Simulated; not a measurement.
## Tl2PdF6 (started from the K2PtCl6 type) (Fm-3m): Hubbard U and Hund's J by constrained RPA

Aim: U, U′ and J for the Pd eg shell of Tl2PdF6 (started from the K2PtCl6 type) (Fm-3m).

Calculated with an electronic-structure code; non-magnetic LDA, then constrained RPA, plane waves, PAW.

The structure was built from a prototype and need not be the compound's stable phase.

### Step 1. Starting point

The structure is cubic, space group Fm-3m (No. 225). Conventional cell: a = 8.258 Å, b = 8.258 Å, c = 8.258 Å, α = 90.00°, β = 90.00°, γ = 90.00°. Nearest to Tl lie 12 F at 2.92 Å. Nearest to Pd lie 6 F at 1.90 Å. F has 1 Pd at 1.90 Å nearest. Farther neighbours and most contacts between anions are not listed.

The structure was relaxed with LDA. The structure type comes from a generator and need not be one that this composition takes. The structure was generated from a model, not taken from a measurement. The runs that relaxed it are not among those shown. The program's search for lower electronic states was switched off, so nothing shows that the state found is the lowest. Spin-orbit coupling is left out unless a step names it. The default PAW set here is soft_2. Its files were made with PBE.

### Step 2. LDA bands and orbital weights

This step: DFT, LDA, plane waves, PAW.

The input, input.yaml:

```yaml
crystal:
  lattice:
    - [4.12877816, 0.0, 4.12877816]
    - [4.12877816, 4.12877816, 0.0]
    - [0.0, 4.12877816, 4.12877816]
  atoms:
    - { symbol: Tl, position: [0.25, 0.25, 0.25] }
    - { symbol: Tl, position: [0.75, 0.75, 0.75] }
    - { symbol: Pd, position: [0.0, 0.0, 0.0] }
    - { symbol: F, position: [0.2300176981, 0.2300176981, 0.7699823019] }
    - { symbol: F, position: [0.7699823019, 0.7699823019, 0.2300176981] }
    - { symbol: F, position: [0.2300176981, 0.7699823019, 0.2300176981] }
    - { symbol: F, position: [0.7699823019, 0.2300176981, 0.7699823019] }
    - { symbol: F, position: [0.7699823019, 0.2300176981, 0.2300176981] }
    - { symbol: F, position: [0.2300176981, 0.7699823019, 0.7699823019] }
kpoints:
  mp_grid: { grid: [8, 8, 8] }
  band_path:
    path:
      - [[0.0, 0.0, 0.0], [0.5, 0.0, 0.5], [0.625, 0.25, 0.625]]
      - [[0.375, 0.375, 0.75], [0.0, 0.0, 0.0], [0.5, 0.5, 0.5], [0.5, 0.25, 0.75], [0.5, 0.0, 0.5]]
    npoints: 10
hamiltonian:
  xc: lda
scf:
  occupations: { method: gaussian, width: 0.08 }
  n_extra_bands: 19
  max_iter: 150
  lower_state_search: "off"
output:
  eigenvalues: true
  forces: true
  stress: true
  fatbands: true
  write_density: true
  write_potential: true
  elf: true
  volumetric_format: npy
```

Started as:

```sh
dft run input.yaml --threads 4 --pin off --max-ram 14745MiB --backend cpu --events-out ev --progress --plain --runs-dir out
```

Numbers of over 12 decimals in the logs are rounded to 6 here.

The program printed:

```text
scf.n_extra_bands = 19 over 43 filled bands (N_el = 86.0): the run solves 62 bands
Engine: dft, aarch64-unknown-linux-gnu
Pseudopotentials: kind: paw
Pseudopotential: Tl, paw, valence charge 13, recommended cutoff 420 eV (normal), Tl.paw
Pseudopotential: Pd, paw, valence charge 18, recommended cutoff 420 eV (normal), Pd.paw
Pseudopotential: F, paw, valence charge 7, recommended cutoff 420 eV (normal), F.paw
Functional definition: SPW92
  exchange = slater_x
  correlation = pw_c
Crystal: 9 atoms, lattice volume = 140.765 Å³
Basis set: ecut = 420 eV, 2733 PW (Γ)
Bands: 62, of which v1, the nominal top of the filled ones, is band 43 counted from 1 (42 counted from 0)
Symmetry: 48 space group operations
Space group: Fm-3m (ITA 225), of the structure as read, at distance tolerance 5.2e-5 Å
k-points: 29 of 512
Non-local potential: Tl, projectors of the file, l = 0: 2, l = 1: 2, l = 2: 2, l = 3: 1
Non-local potential: Pd, projectors of the file, l = 0: 2, l = 1: 2, l = 2: 2, l = 3: 1
Non-local potential: F, projectors of the file, l = 0: 2, l = 1: 2, l = 2: 1
PAW form: soft (Blöchl's): semilocal exchange-correlation on the pseudo side does not see the compensation charge
PAW frozen core: Tl, regenerated for the run's functional, and the local potential with it (the file was generated under x = pbe(κ = 0.804, μ = 0.219515), c = pbe(β = 0.066725))
PAW frozen core: Pd, regenerated for the run's functional, and the local potential with it (the file was generated under x = pbe(κ = 0.804, μ = 0.219515), c = pbe(β = 0.066725))
PAW frozen core: F, regenerated for the run's functional, and the local potential with it (the file was generated under x = pbe(κ = 0.804, μ = 0.219515), c = pbe(β = 0.066725))
PAW one-centre angular grid: Tl, 590 points (default); XC on 64 Gauss nodes
PAW one-centre angular grid: Pd, 590 points (default); XC on 64 Gauss nodes
PAW one-centre angular grid: F, 110 points (default); XC on 64 Gauss nodes
Initial density: superposition of atomic densities (neutral atoms: chi_scale 0, normalization atom), corrected by the library's trained network
Initial wavefunctions: pseudopotential atomic-orbital guess
Functional: x = slater, c = lda
SCF iter   1: F=—  HF=-33897.675124 eV  |F-HF|=—  |Δ(HF+E_count)|=         —  Δρ=1.79e-2  dr2=3.45e-1  ethr=1.77e-3  ⟨swp⟩=5.7  Hψ=7089  notcnv=0  defer=180
preconditioner: auto → Resta (q_TF=auto, 2.513 Å⁻¹)  ε∞=3.4  [insulator: Δε(μ)=1.461 eV  Ē_g=17.743 eV  σ=0.080 eV  W_gap=1.00  n_scr=26 (ndim 8)  ℏωp=27.6 eV  f_vac=0.086  D(μ)=0.00/eV (n_scr^D=0)  ε∞_Penn≈3.4]
SCF iter   2: F=—  HF=-33897.569798 eV  |F-HF|=—  |Δ(HF+E_count)|=   1.05e-1  Δρ=4.98e-3  dr2=2.52e-2  ethr=4.01e-4  ⟨swp⟩=2.1  Hψ=2922  notcnv=0  defer=322
SCF iter   3: F=—  HF=-33897.564279 eV  |F-HF|=—  |Δ(HF+E_count)|=   5.52e-3  Δρ=2.82e-3  dr2=9.06e-3  ethr=2.93e-5  ⟨swp⟩=2.0  Hψ=2173  notcnv=0  defer=322
SCF iter   4: F=—  HF=-33897.562089 eV  |F-HF|=—  |Δ(HF+E_count)|=   2.19e-3  Δρ=1.25e-3  dr2=1.65e-3  ethr=1.05e-5  ⟨swp⟩=2.0  Hψ=1998  notcnv=0  defer=322
SCF iter   5: F=—  HF=-33897.561510 eV  |F-HF|=—  |Δ(HF+E_count)|=   5.79e-4  Δρ=1.91e-4  dr2=8.96e-5  ethr=1.92e-6  ⟨swp⟩=2.9  Hψ=2498  notcnv=0  defer=322
SCF iter   6: F=—  HF=-33897.561499 eV  |F-HF|=—  |Δ(HF+E_count)|=   1.05e-5  Δρ=5.52e-5  dr2=7.11e-6  ethr=1.04e-7  ⟨swp⟩=2.4  Hψ=1898  notcnv=0  defer=322
SCF iter   7: F=—  HF=-33897.561500 eV  |F-HF|=—  |Δ(HF+E_count)|=   7.36e-7  Δρ=1.27e-5  dr2=3.12e-7  ethr=8.27e-9  ⟨swp⟩=2.8  Hψ=2779  notcnv=0  defer=322
SCF iter   8: F=-33897.561501 eV  HF=-33897.561501 eV  |F-HF|=4.12e-9  |Δ(HF+E_count)|=   2.77e-7  Δρ=2.74e-6  dr2=7.97e-9  ethr=1.16e-10  ⟨swp⟩=16.1  Hψ=13423  notcnv=0
SCF 1 converged in 8 iterations: F = -33897.561501 eV  dr2 = 7.97e-9
  greatest PAW one-centre occupation: 0.997 electrons in one spin orbital (limit 2), on the Pd atom at site 2 (counted from 0), in its partial waves of l = 0
NSCF: frozen V_eff on 62 k-points
SCF converged after 8 iterations
Free energy (F): -33897.561501 eV
Harris-Foulkes:  -33897.561501 eV  (|F-HF|=4.12e-9)
Internal energy: -33897.561501 eV  (E = F + TS)
E sigma→0 (E₀):  -33897.561501 eV
Fermi energy:    5.654617 eV
--- Per-component energies (eV) ---
  E_band       = -645.420369
  E_kinetic    = 2394.310062
  E_local      = -9086.144422  (includes V_loc(G=0)·N_el)
  E_nonlocal   = 1319.921185
  E_hartree    = 3545.422015
  E_xc         = -1090.412988
  E_vxc        = -1098.578604  (∫ρ·V_xc dr)
  E_paw        = -24472.431338  (= ΣΔE_a)
  E_vpaw       = -1265.781858  (= ΣTr[D̂ρ^β])
  E_aug_tail   = 0.012402  (compensation charges beyond the density's cutoff)
  E_ewald      = -6509.315539
  E_core_change = 1.077122  (= ΣΔE_core)
  E_smearing   = -0.000000  (= −TS)
  E_closure    = -0.000000  (closes the sum)
  Σ components = -33897.561501   (vs F -33897.561501, Δ=0.00e0)
--- Forces (eV/Å), atoms counted from 1 ---
  atom   1  Tl    -0.00000000     0.00000000     0.00000000
  atom   2  Tl     0.00000000     0.00000000    -0.00000000
  atom   3  Pd     0.00000000    -0.00000000     0.00000000
  atom   4  F      0.00040539     0.00000000     0.00000000
  atom   5  F     -0.00040539    -0.00000000    -0.00000000
  atom   6  F      0.00000000    -0.00000000     0.00040539
  atom   7  F     -0.00000000     0.00000000    -0.00040539
  atom   8  F     -0.00000000     0.00040539     0.00000000
  atom   9  F      0.00000000    -0.00040539    -0.00000000
  max |Σ_I F_I| component: 1.68e-18 eV/Å
--- Stress (GPa, compression-positive) ---
       -0.013618      -0.000000       0.000000
        0.000000      -0.013618       0.000000
       -0.000000       0.000000      -0.013618
  P = ⅓ Tr σ = -0.0136 GPa (-0.136 kbar)
--- Band table (eV; the first three rows and the last of 29) ---
  k-point 0: bands = [... 39 lower, 3.1578, 3.6092, 3.6092, 3.6092, 6.8611, 6.8611, 11.6470, 11.6470, ... 15 higher]
  k-point 1: bands = [... 39 lower, 3.0757, 3.6564, 3.6564, 3.8625, 6.8399, 6.8399, 11.4407, 11.6200, ... 15 higher]
  k-point 2: bands = [... 39 lower, 3.4458, 3.7600, 3.7600, 4.2862, 6.7890, 6.7890, 10.9953, 11.5795, ... 15 higher]
  k-point 28: bands = [... 39 lower, 3.5021, 4.0997, 4.8294, 4.8294, 6.4731, 6.7580, 9.5865, 9.9574, ... 15 higher]
```

It took 11 s on 4 threads of Arm Neoverse V2, shared host; peak memory 0.67 GiB.

The column dr2 measures how far the density is from self-consistency, as an energy; F and HF (Harris–Foulkes) agree once it is small.

This step gave:

```yaml
pressure: -0.01362 GPa
filled_bands: 43
gap: 1.310 eV
valence_top_at: X
conduction_bottom_at: X
least_direct_gap: 1.310 eV
```

The gap is direct, at (0.500, 0.000, 0.500).

The electronic bands at the labelled points (eV, zero at the Fermi level):

| point | band 40 | band 41 | band 42 | band 43 | band 44 | band 45 | band 46 | band 47 |
| --- | --- | --- | --- | --- | --- | --- | --- | --- |
| Γ | -2.50 | -2.05 | -2.05 | -2.05 | 1.21 | 1.21 | 5.99 | 5.99 |
| halfway | -2.19 | -1.79 | -1.79 | -1.24 | 0.98 | 1.21 | 5.21 | 5.32 |
| X | -1.55 | -1.55 | -1.14 | -0.65 | 0.65 | 1.21 | 3.55 | 4.78 |
| halfway | -1.66 | -1.56 | -1.06 | -0.68 | 0.69 | 1.19 | 3.62 | 4.76 |
| U | -1.87 | -1.60 | -0.94 | -0.77 | 0.80 | 1.13 | 3.84 | 4.75 |
| jump to K | -1.87 | -1.60 | -0.94 | -0.77 | 0.80 | 1.13 | 3.84 | 4.75 |
| halfway | -2.38 | -1.84 | -1.63 | -1.21 | 1.08 | 1.12 | 5.12 | 5.59 |
| Γ | -2.50 | -2.05 | -2.05 | -2.05 | 1.21 | 1.21 | 5.99 | 5.99 |
| halfway | -2.21 | -1.89 | -1.89 | -1.37 | 1.13 | 1.13 | 5.34 | 5.92 |
| L | -1.77 | -1.77 | -1.38 | -0.91 | 1.06 | 1.06 | 5.01 | 5.06 |
| halfway | -2.01 | -1.67 | -1.06 | -0.88 | 0.94 | 1.08 | 4.42 | 4.69 |
| W | -2.15 | -1.55 | -0.83 | -0.83 | 0.82 | 1.10 | 3.93 | 4.30 |
| halfway | -1.76 | -1.55 | -1.00 | -0.70 | 0.73 | 1.17 | 3.69 | 4.59 |
| X | -1.55 | -1.55 | -1.14 | -0.65 | 0.65 | 1.21 | 3.55 | 4.78 |

Of the projections kept (Pd 4d, F 2p), the largest for each band there; the rest of the weight can lie on other orbitals:

| point | band 40 | band 41 | band 42 | band 43 | band 44 | band 45 | band 46 | band 47 |
| --- | --- | --- | --- | --- | --- | --- | --- | --- |
| Γ | - | Pd 4d 0.55 | Pd 4d 0.55 | Pd 4d 0.55 | F 2p 0.49 | F 2p 0.49 | F 2p 0.15 | F 2p 0.15 |
| X | F 2p 0.52 | F 2p 0.52 | F 2p 0.44 | F 2p 0.47 | Pd 4d 0.49 | F 2p 0.49 | F 2p 0.08 | F 2p 0.12 |
| U | F 2p 0.46 | F 2p 0.51 | F 2p 0.47 | F 2p 0.48 | Pd 4d 0.49 | F 2p 0.48 | F 2p 0.08 | F 2p 0.09 |
| K | F 2p 0.46 | F 2p 0.51 | F 2p 0.47 | F 2p 0.48 | Pd 4d 0.49 | F 2p 0.48 | F 2p 0.08 | F 2p 0.09 |
| Γ | - | Pd 4d 0.55 | Pd 4d 0.55 | Pd 4d 0.55 | F 2p 0.49 | F 2p 0.49 | F 2p 0.15 | F 2p 0.15 |
| L | Pd 4d 0.49 | Pd 4d 0.49 | F 2p 0.41 | F 2p 0.51 | Pd 4d 0.48 | Pd 4d 0.48 | F 2p 0.01 | F 2p 0.03 |

Electrostatic potential energy in the ac plane of the conventional cell at fractional y = 0.000, with atoms of Pd and F within 0.2 Å of it. With pseudopotentials it is smooth inside the atoms' cores, unlike the true potential.

Ten even steps from '0' (-43 eV) to '9' (13 eV), each cell a mean:
```
00462028999999995114610
13787579999999998668851
67899999999999999999986
36999999999999999999984
03899999997458999999961
03899999983016999999961
37999999983016999999985
99999999996348999999999
99999999987668999999999
99999767873125886689999
99998212640002641159999
99997101630001630049999
99998424751003763379999
99999989985347898899999
99999999997668999999999
79999999994127999999998
15999999982016999999972
02899999994127999999950
14999999998789999999972
67999999999999999999986
35899899999999999889874
01574259999999997336730
00361017999999993003610
```
Columns run along a (8.3 Å; values clipped at the 3rd and 97th percentile), rows up along c (8.3 Å), edges of the conventional cell, whose origin can differ from the input's. Atoms in or near the plane, at fractional coordinates: Pd at (0.00, 0.00), Pd at (0.50, 0.50), F at (0.23, 0.00), F at (0.73, 0.50), F at (0.27, 0.50), F at (0.77, 0.00), F at (0.00, 0.23), F at (0.50, 0.73), F at (0.00, 0.77), F at (0.50, 0.27).

Valence density in the ac plane of the conventional cell at fractional y = 0.000, with atoms of Pd and F within 0.2 Å of it. It is the smooth field of the valence electrons, not physical close to the nuclei.

Values in e/Å³, 12 rows by 16 columns, each cell a mean:
```
 8  2  1  5  3  0  0  0  0  0  0  2  5  2  1  6
 2  0  0  0  0  0  0  0  0  0  0  0  0  0  0  1
 9  1  0  0  0  0  0  3  5  1  0  0  0  0  1  6
 3  1  0  0  0  0  1  5  7  1  0  0  0  0  0  2
 0  0  0  0  0  0  0  1  2  1  0  0  0  0  0  0
 0  0  0  3  8  3  1  8 10  3  1  7  5  0  0  0
 0  0  0  2  5  2  1  6  8  2  1  5  3  0  0  0
 0  0  0  0  0  0  0  1  2  0  0  0  0  0  0  0
 5  1  0  0  0  0  1  6  9  1  0  0  0  0  0  3
 7  1  0  0  0  0  0  2  3  1  0  0  0  0  1  5
 2  1  0  0  0  0  0  0  0  0  0  0  0  0  0  1
10  3  1  7  5  0  0  0  0  0  0  3  8  3  1  8
```
Columns run along a (8.3 Å), rows up along c (8.3 Å), edges of the conventional cell, whose origin can differ from the input's. Atoms in or near the plane, at fractional coordinates: Pd at (0.00, 0.00), Pd at (0.50, 0.50), F at (0.23, 0.00), F at (0.73, 0.50), F at (0.27, 0.50), F at (0.77, 0.00), F at (0.00, 0.23), F at (0.50, 0.73), F at (0.00, 0.77), F at (0.50, 0.27).

(Part 1 of 2 ends here.)

[Paths, hosts, dates, memory and timing lines, banners, echoed tables and standing remarks are left out of the program output.]

[Logs are printed without paths, hosts, clocks, repeated set-up lines and the standing remarks that a program may print on its own settings, such as how far it seeks lower states.]

[Runs of the session that timed out or met a known fault of the program may be left out.]

[Hosts, paths, dates, database ids (printed as entryN), source tags and the programs' standing remarks are cut or masked in the printed files.]
